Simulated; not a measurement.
# RbCl (model cell, started as wurtzite): phonons and vibrational spectra, part 2 of 3

Aim: the vibrations of RbCl (model cell, started as wurtzite), their spectra, and whether the structure is stable.

DFT PBEsol, scalar-relativistic, plane waves, PAW; PAW set soft_1.

So far. Step 3 (Bringing the structure to rest): Little changed from the start: no atom moved by 0.005 Å and no cell edge by 0.1 %. The relaxed cell has a = 5.549, c = 6.487 Å (conventional setting).

The structure was built from a prototype and need not be the compound's stable phase.

### Step 4. Relaxing to small forces for the phonons

Phonons need a cell at rest on their own settings, so the relaxation is repeated with tight tolerances on forces and stress on the k mesh and occupations of the first response run.

The input, input.yaml:

```yaml
crystal:
  lattice:
    - [5.5491646342, 0.0, 0.0]
    - [-2.7745823171, 4.805717543, 0.0]
    - [0.0, 0.0, 6.4868966521]
  atoms:
    - { symbol: Rb, position: [0.3333333333, 0.6666666667, -0.0625125126] }
    - { symbol: Rb, position: [0.6666666667, 0.3333333333, 0.4374874874] }
    - { symbol: Cl, position: [0.3333333333, 0.6666666667, 0.4375125126] }
    - { symbol: Cl, position: [0.6666666667, 0.3333333333, 0.9375125126] }
kpoints:
  mp_grid: { grid: [6, 6, 4] }
hamiltonian:
  xc: pbesol
  pseudopotentials: { kind: paw, paw: { folder: soft_1 }, xc_functional: pbe }
scf:
  occupations: { method: fixed }
output:
  forces: true
  stress: true
  eigenvalues: true
relax:
  adjacent_minimum: "off"
  f_tol: 0.001
  max_steps: 60
  cell: { stress_tol: 0.01 }
```

On the command line:

```console
$ dft run input.yaml --threads 4 --pin off --max-ram 10240MiB --backend cpu --events-out ev --progress --plain --runs-dir out
```

Numbers of over 12 decimals in the logs are rounded to 6 here.

The log of the run:

```text
[...]
Crystal: 4 atoms, lattice volume = 172.991 Å³
Basis set: ecut = 420 eV, 3393 PW (Γ), exchange–correlation on 80×80×90 points (8 copies of the dense FFT grid, shifted against one another)
Bands: 20, of which v1, the nominal top of the filled ones, is band 16 counted from 1 (15 counted from 0)
Symmetry: 12 space group operations
[...]
k-points: 21 of 144 (time reversal used)
[...]
--- Relaxed structure (1 steps of the walk, 1 accepted, 1 SCFs on fresh bases) ---
[...]
cell:  # Å, volume = 172.9907 Å³
    - [5.549165, 0.0, 0.0]
    - [-2.774582, 4.805718, 0.0]
    - [0.0, 0.0, 6.4868966521]
  atoms:
    - { symbol: Rb, position: [0.333333, 0.666667, -0.0625125126] }
    - { symbol: Rb, position: [0.666667, 0.333333, 0.4374874874] }
    - { symbol: Cl, position: [0.333333, 0.666667, 0.437513] }
    - { symbol: Cl, position: [0.666667, 0.333333, 0.9375125126] }
[key lines of the parts left out:]
SCF converged after 6 iterations
Free energy (F): -8563.205493 eV
Fermi energy:    -0.241587 eV
P = ⅓ Tr σ = 0.0036 GPa (0.036 kbar)
```

Run time: 2.3 s. Hardware: 4 threads of AMD EPYC 9R14 (Zen 4), shared host; peak memory 0.57 GiB; 8.2 s of CPU time.

Little changed from the start: no atom moved by 0.005 Å and no cell edge by 0.1 %.

Numbers from this step:

```
pressure : 0.003638 GPa
```

The largest force component left is 0.21 meV/Å and the pressure is 0.004 GPa, within the tolerances set. The cell now holds 43.25 Å³/atom. Within 0.01 Å the structure now has space group P6_3/mmc, not the P6_3mc of the start.

### Step 5. Zone-centre response

The zone centre comes first: it holds the modes that light can see, as far as symmetry allows. The response to a homogeneous field gives the Born charges and the dielectric tensor, and its change with displacement the Raman tensors.

input.yaml, as its differences from that of step 4:

```diff
@@ -18,9 +18,7 @@
 output:
-  forces: true
-  stress: true
   eigenvalues: true
-relax:
-  adjacent_minimum: "off"
-  f_tol: 0.001
-  max_steps: 60
-  cell: { stress_tol: 0.01 }
+phonons:
+  method: dfpt
+  dielectric: true
+  rigid_motions: translations
+  raman: true
```

The log of the run:

```text
[...]
Crystal: 4 atoms, lattice volume = 172.991 Å³
Basis set: ecut = 420 eV, 3393 PW (Γ), exchange–correlation on 80×80×96 points (8 copies of the dense FFT grid, shifted against one another)
Bands: 20, of which v1, the nominal top of the filled ones, is band 16 counted from 1 (15 counted from 0)
Symmetry: 12 space group operations
k-points: 47 of 144 (irreducible under 2 space group operations, time reversal used)
[...]
SCF iter   1: F=—  HF=-8564.658285 eV  |F-HF|=—  |Δ(HF+E_count)|=         —  Δρ=3.50e-2  dr2=3.87e0  ethr=3.10e-3  ⟨swp⟩=5.7  Hψ=4271  notcnv=0  defer=67
[...]
SCF iter  10: F=-8563.205493 eV  HF=-8563.205493 eV  |F-HF|=2.73e-11  |Δ(HF+E_count)|=  3.66e-10  Δρ=4.55e-8  dr2=3.97e-12  ethr=1.00e-12  ⟨swp⟩=12.7  Hψ=7435  notcnv=0
SCF 1 converged in 10 iterations: F = -8563.205493 eV  dr2 = 3.97e-12
[...]
DFPT response loops at Γ: preconditioner auto → none (the input reference at scf.mixing.eps_inf says where Resta's filter doesn't serve); β = 0.50; Broyden in place of MSR1
── the response to a field inside a basis, on 6×6×4 k-points: an SCF that follows is theirs, and a resumed run solves both again ──
Bands: 17, of which v1, the nominal top of the filled ones, is band 16 counted from 1 (15 counted from 0)
k-points: 24 of 144 (irreducible under 4 space group operations, time reversal used)
[...]
Eigensolver: Dense (24 Hₖ)
SCF iter   1: F=—  HF=-8563.201421 eV  |F-HF|=—  |Δ(HF+E_count)|=         —  Δρ=6.12e-5  dr2=1.29e-6  ethr=1.00e-1
[...]
SCF iter   5: F=-8563.201423 eV  HF=-8563.201423 eV  |F-HF|=4.18e-11  |Δ(HF+E_count)|=  2.31e-10  Δρ=1.11e-7  dr2=2.44e-11  ethr=1.06e-12
SCF 1 converged in 5 iterations: F = -8563.201423 eV  dr2 = 2.44e-11
[...]
SCF converged after 10 iterations
Free energy (F): -8563.205493 eV
[...]
Internal energy: -8563.205493 eV  (E = F + TS)
E sigma→0 (E₀):  -8563.205493 eV
Fermi energy:    -0.241586 eV
[...]
--- Band table (eV; the first three rows and the last of 47) ---
  k-point 0: bands = [... 12 lower, -0.5353, -0.5353, -0.5040, -0.2416, 4.4029, 7.4578, 7.4578, 7.5592]
  k-point 1: bands = [... 12 lower, -0.5848, -0.5541, -0.5541, -0.5108, 4.7782, 6.6845, 7.8629, 7.8629]
  k-point 2: bands = [... 12 lower, -0.5811, -0.5811, -0.5811, -0.5811, 5.6103, 5.6103, 8.8788, 8.8788]
  k-point 46: bands = [... 12 lower, -0.5228, -0.5019, -0.4683, -0.3913, 6.0781, 6.5043, 7.2600, 7.6983]
--- Phonons (Γ-DFPT): 4 representative perturbations + reference, on 47 of 144 k-points (Σ response iterations 13) ---
  k mesh reduced under 2 symmetry operations, with k and −k counted as one. Each operation leaves every solved perturbation unchanged. A smaller set is not considered because the run solves the response to a homogeneous field
  ASR residual: 1.227e-4 → 0.000e0 eV/Å²; symmetrization residual: 3.438e-6 eV/Å²
  ASR residual per site (eV/Å²): 1.23e-4 1.23e-4 8.27e-5 8.27e-5
  Γ frequencies (cm⁻¹): 0.00 0.00 0.00 42.01 42.01 69.46 118.97 120.90 120.90 121.48 121.48 127.88
  ε∞ (high-frequency dielectric tensor):
        2.031194    -0.000000    -0.000000
       -0.000000     2.031194     0.000000
       -0.000000     0.000000     2.146222
  ε⁰ (static dielectric tensor: ions relaxed, cell fixed):
        3.734604    -0.000000    -0.000000
       -0.000000     3.734604     0.000000
       -0.000000     0.000000     4.450362
  ε⁰ − ε∞ (ionic part):
        1.703410    -0.000000    -0.000000
       -0.000000     1.703410     0.000000
       -0.000000     0.000000     2.304140
  softest optical mode at Γ: 42.01 cm⁻¹; the repairs (sum rule, projections) moved no ω² at Γ by more than (0.98 cm⁻¹)²
  Born effective charges Z* (e; rows j = field, columns β = displacement):
    site 0:
         1.05226    0.00000    0.00000
         0.00000    1.05226    0.00000
        -0.00000   -0.00000    1.19848
    site 1:
         1.05226    0.00000   -0.00000
         0.00000    1.05226   -0.00000
        -0.00000   -0.00000    1.19848
    site 2:
        -1.05226    0.00000    0.00000
         0.00000   -1.05226   -0.00000
         0.00000    0.00000   -1.19848
    site 3:
        -1.05226   -0.00000    0.00000
         0.00000   -1.05226    0.00000
         0.00000   -0.00000   -1.19848
  Z* charge neutrality: 1.665e-3 e pre-enforcement
  solved inside a basis spanned on kpoints, on 6×6×4 k-points: ε∞ is read to err by 4.2e-3, Z* by 1.0e-2 e (field_mesh: kpoints solves on kpoints); Z* is corrected for what the basis lacks
  Raman tensors (in the event stream and the table raman_tensors.tsv): an entry may err by 4.1e-3 Å², one of the second-order susceptibility by 2.3e-4 pm/V (basis, points and sum rule); their sum over the sites missed zero by 2.423e-5 Å² ahead of its enforcement
  optical modes at Γ without the LO–TO term, one row a degenerate level:
      ω (cm⁻¹)  modes    IR ((D/Å)²/amu)  static Raman (Å⁴/amu)  depolarisation
         42.01      2             0.0000                 0.0009           0.750
         69.46      1             0.0000                 0.0000               —
        118.97      1             2.6450                 0.0000               —
        120.90      2             0.0000                 6.9135           0.750
        121.48      2             4.0779                 0.0000               —
        127.88      1             0.0000                 0.0000               —
  optical modes at Γ + LO–TO along q̂ = [1.0000, 0.0000, 0.0000]:
      ω (cm⁻¹)  modes    IR ((D/Å)²/amu)  static Raman (Å⁴/amu)  depolarisation
         42.01      2             0.0000                 0.0009           0.750
         69.46      1             0.0000                 0.0000               —
        118.97      1             2.6450                 0.0000               —
        120.90      2             0.0000                 6.9135           0.750
        121.48      1             2.0390                 0.0000               —
        127.88      1             0.0000                 0.0000               —
        164.72      1             2.0390                 0.0000               —
  optical modes at Γ + LO–TO along q̂ = [0.0000, 1.0000, 0.0000]:
      ω (cm⁻¹)  modes    IR ((D/Å)²/amu)  static Raman (Å⁴/amu)  depolarisation
         42.01      2             0.0000                 0.0009           0.750
         69.46      1             0.0000                 0.0000               —
        118.97      1             2.6450                 0.0000               —
        120.90      2             0.0000                 6.9135           0.750
        121.48      1             2.0390                 0.0000               —
        127.88      1             0.0000                 0.0000               —
        164.72      1             2.0390                 0.0000               —
  optical modes at Γ + LO–TO along q̂ = [0.0000, 0.0000, 1.0000]:
      ω (cm⁻¹)  modes    IR ((D/Å)²/amu)  static Raman (Å⁴/amu)  depolarisation
         42.01      2             0.0000                 0.0009           0.750
         69.46      1             0.0000                 0.0000               —
        120.90      2             0.0000                 6.9135           0.750
        121.48      2             4.0779                 0.0000               —
        127.88      1             0.0000                 0.0000               —
        171.31      1             2.6450                 0.0000               —
```

It took 81 s on 4 threads; peak memory 1.6 GiB; 5 min of CPU time.

Reading the cycles: dr2 is the Hartree energy of the density residual (eV), the measure of convergence; HF is the Harris–Foulkes estimate of the energy, which meets the free energy F at convergence.

This step gave:

* sum-rule residual before enforcement: 1.23e-4 eV/Å²
* miss of the charge sum rule: 0.001665 e
* estimated error of the dielectric tensor: 0.004196
* estimated error of the Born charges: 0.01008 e
* point group: 6mm
* highest optical mode at the zone centre (no LO-TO term): 127.9 cm⁻¹
* lowest optical zone-centre mode: 42.01 cm⁻¹
* mean high-frequency dielectric constant: 2.070
* largest Born charge (third of the trace): 1.101 e
* mean static dielectric constant: 3.973
* top of the zone-centre spectrum with the field: 171.3 cm⁻¹

Without the LO-TO term. Patterns of degenerate modes are one choice out of their space. The modes at Γ (shares of kinetic energy by element, %):

| mode | frequency (cm⁻¹) | symmetry | Rb % | Cl % |
| --- | --- | --- | --- | --- |
| 1 | 0.0 | acoustic | 71 | 29 |
| 2 | 0.0 | acoustic | 71 | 29 |
| 3 | 0.0 | acoustic | 71 | 29 |
| 4 | 42.0 | E2 | 74 | 26 |
| 5 | 42.0 | E2 | 74 | 26 |
| 6 | 69.5 | B1 | 82 | 18 |
| 7 | 119.0 | A1 | 29 | 71 |
| 8 | 120.9 | not assigned | 26 | 74 |
| 9 | 120.9 | not assigned | 26 | 74 |
| 10 | 121.5 | not assigned | 29 | 71 |
| 11 | 121.5 | not assigned | 29 | 71 |
| 12 | 127.9 | B1 | 18 | 82 |

Displacements in mode 4 (42.0 cm⁻¹), the largest set to 1:
```
Rb1 -0.23 -1.00  0.00
Rb2  0.23  1.00  0.00
Cl3  0.21  0.93  0.00
Cl4 -0.21 -0.93  0.00
```

Displacements in mode 11 (121.5 cm⁻¹), the largest set to 1:
```
Rb1 -0.04 -0.41  0.00
Rb2 -0.04 -0.41  0.00
Cl3  0.09  1.00  0.00
Cl4  0.09  1.00  0.00
```

Optical modes at the zone centre, without and with the macroscopic field of the longitudinal modes; each column is sorted by frequency, so a row need not hold one and the same mode. Modes with and without the field, by row:

| rank among optical modes | no field (cm⁻¹) | q along (1, 0, 0) (cm⁻¹) | q along (0, 0, 1) (cm⁻¹) |
| --- | --- | --- | --- |
| 1 | 42 | 42 | 42 |
| 2 | 42 | 42 | 42 |
| 3 | 69.5 | 69.5 | 69.5 |
| 4 | 119 | 119 | 120.9 |
| 5 | 120.9 | 120.9 | 120.9 |
| 6 | 120.9 | 120.9 | 121.5 |
| 7 | 121.5 | 121.5 | 121.5 |
| 8 | 121.5 | 127.9 | 127.9 |
| 9 | 127.9 | 164.7 | 171.3 |

Born charge (rows field, columns displacement) (e), principal values of the symmetric part by kind of site:

| atom | atoms with these values | low | middle | high | mean |
| --- | --- | --- | --- | --- | --- |
| Rb1 | 2 | 1.05 | 1.05 | 1.20 | 1.10 |
| Cl3 | 2 | -1.20 | -1.05 | -1.05 | -1.10 |

In full for Rb1:

```
1.05 0.00 0.00
0.00 1.05 0.00
0.00 0.00 1.20
```

High-frequency dielectric tensor:

```
2.03 0.00 0.00
0.00 2.03 0.00
0.00 0.00 2.15
```

Static dielectric tensor (ions relaxed, fixed cell):

```
3.73 0.00 0.00
0.00 3.73 0.00
0.00 0.00 4.45
```

Transverse modes. Infrared lines, with heights relative to the strongest:

| position (cm⁻¹) | relative intensity |
| --- | --- |
| 42 | 0.0 |
| 70 | 0.0 |
| 119 | 65 |
| 121 | 0.0 |
| 122 | 100 |
| 128 | 0.0 |

Activity x (w_L - w)^4 (n + 1)/w, 532 nm, 300 K; modes without the macroscopic field alone. Lines of the Raman spectrum (strongest = 100):

| position (cm⁻¹) | relative intensity |
| --- | --- |
| 42 | 0.1 |
| 70 | 0.0 |
| 119 | 0.0 |
| 121 | 100 |
| 122 | 0.0 |
| 128 | 0.0 |

Before it was imposed, the acoustic sum rule was missed by 1.2e-4 eV/Å² and the charge sum rule by 0.0017 e. Small misses are needed for a sound result but don't prove that mesh and cutoff are converged. The lowest optical mode is real, 42.0 cm⁻¹.

[end of part 2 of 3]

[Logs are printed without paths, hosts, clocks, repeated set-up lines and the standing remarks that a program may print on its own settings, such as how far it seeks lower states.]

[Hosts, paths, dates, database ids (printed as entryN), source tags and the programs' standing remarks are cut or masked in the printed files.]
